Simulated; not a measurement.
# IrCl3 bilayer (AB) in a perpendicular field

Wanted: the out-of-plane response of the IrCl3 bilayer (AB). A positive field points along +c.

Main program and level: unnamed code; plane-wave DFT, PBEsol-D3(BJ), built-in PAW.

## (1) The structure

The cell holds 16 atoms: 12 Cl and 4 Ir. Its edges and angles: a = 6.028 Å, b = 6.028 Å, c = 48.198 Å, α = 90.0°, β = 90.0°, γ = 120.0°. Regions: layer 1: IrCl3, 8 atoms (6 Cl and 2 Ir); layer 2: IrCl3, 8 atoms (6 Cl and 2 Ir). Vacuum lies along c.

## (2) Relaxing the slab

The starting cell is a guess, so the in-plane lattice and the atoms are relaxed first, with the slab cut off from its images along the normal.

The input, input.yaml:

```yaml
crystal:
  lattice:
    - [6.02825, 0.0, 0.0]
    - [-3.014125, 5.2206176404, 0.0]
    - [0.0, 0.0, 48.1977639977]
  atoms:
    - { symbol: Cl, position: [0.64, 0.0, 0.4108074391] }
    - { symbol: Cl, position: [0.0, 0.64, 0.4108074391] }
    - { symbol: Cl, position: [0.36, 0.36, 0.4108074391] }
    - { symbol: Ir, position: [0.3333333333, 0.6666666667, 0.4393241355] }
    - { symbol: Ir, position: [0.6666666667, 0.3333333333, 0.4393241355] }
    - { symbol: Cl, position: [0.36, 0.0, 0.4678408318] }
    - { symbol: Cl, position: [0.0, 0.36, 0.4678408318] }
    - { symbol: Cl, position: [0.64, 0.64, 0.4678408318] }
    - { symbol: Cl, position: [0.3066666667, 0.3333333333, 0.5321591682] }
    - { symbol: Cl, position: [0.6666666667, 0.9733333333, 0.5321591682] }
    - { symbol: Cl, position: [0.0266666667, 0.6933333333, 0.5321591682] }
    - { symbol: Ir, position: [0.0, 0.0, 0.5606758645] }
    - { symbol: Ir, position: [0.3333333333, 0.6666666667, 0.5606758645] }
    - { symbol: Cl, position: [0.0266666667, 0.3333333333, 0.5891925609] }
    - { symbol: Cl, position: [0.6666666667, 0.6933333333, 0.5891925609] }
    - { symbol: Cl, position: [0.3066666667, 0.9733333333, 0.5891925609] }
  periodic: [true, true, false]
kpoints:
  mp_grid: { grid: [6, 6, 1] }
hamiltonian:
  xc: pbesol
  dispersion: d3bj
scf:
  occupations: { method: fermi_dirac, width: 0.05 }
  convergence: { dr2_threshold: 1.0e-09 }
relax:
  f_tol: 0.004
  max_steps: 90
  cell: {}
output:
  write_potential: true
  write_density: true
  volumetric_format: npy
```

Started as:

```sh
$ dft run input.yaml --threads 4 --pin off --max-ram 12288MiB --backend cpu --events-out ev --progress --plain --runs-dir out
```

Then come: single point, field 0, start network; single point, field 0.03 V/Å; single point, field -0.03 V/Å; single point, field 0.15 V/Å; single point, field 0.25 V/Å; atoms held, field -0.25 V/Å; response, atoms held; field on, atoms free, field 0.1 V/Å; relaxing in the field, field -0.1 V/Å; response, atoms relaxed; varying the input; the same run with other settings: scf.convergence.dr2_threshold = 1e-08 and basis.xc_grid = 2. Settings of the main run: cutoff 420 eV, 12×12×1 k-mesh, Fermi-Dirac occupations, smearing width 0.05 eV, 2 layers, stack IrCl3 bilayer (AB), PAW set soft 2.

Q: Predict the gap without field; and equivalent conductor thickness, atoms held.

The induced dipole equals that of a perfect conductor 8.19 Å thick, while the outer atoms lie 7.95 Å apart; an out-of-plane ε follows only once a thickness t is chosen, by 1 − 1/ε = 8.19 Å / t. The gap goes from 1.97 eV to 1.78 eV at -0.25 V/Å. Letting the atoms follow the field adds 0.10 Å to the equivalent conductor thickness: the ionic part of the response.

| Quantity | Value |
| --- | --- |
| gap without field | 1.97 eV |
| ionisation energy, upper face | 6.00 eV |
| electron affinity, upper face | 4.02 eV |
| equivalent conductor thickness, atoms held | 8.19 Å |
| equivalent conductor thickness, atoms relaxed | 8.29 Å |

With the field reversed the gap is 1.78 eV at 0.25 V/Å. Semilocal functionals give gaps that are too small, and excitons are not included. Spin-orbit coupling is left out, which matters for the bands of elements this heavy. With this functional, D3(BJ) tends to leave the relaxed cell short of measured lattice constants, by some per cent.

Measured cost of this study's runs, whether or not they are used above (PBEsol-D3(BJ), IrCl3, 16 atoms, cutoff 420 eV), all on 4 threads of Arm Neoverse V1, shared host:

| run | k-mesh | runs | wall time |
| --- | --- | --- | --- |
| cell relaxation | 6×6×1 | 1 | 2.2 min |
| SCF, bands and DOS | 12×12×1 | 2 | 3 to 3.5 min each |
| SCF and bands | 12×12×1 | 4 | 2.7 to 2.9 min each |
| relaxation of atoms | 6×6×1 | 2 | 74 to 75 s each |
| SCF and bands (altered settings) | 6×6×1 | 1 | 97 s |
| SCF and bands (altered settings) | 12×12×1 | 1 | 2.6 min |

[Logs are printed without paths, hosts, clocks, repeated set-up lines and the standing remarks that a program may print on its own settings, such as how far it seeks lower states.]

[Hosts, paths, dates, database ids (printed as entryN), source tags and the programs' standing remarks are cut or masked in the printed files.]

[Maps of the electrostatic potential energy from the program leave out the sawtooth potential of an applied field or a dipole correction, so their vacuum need not be flat; planar profiles and work functions include it.]
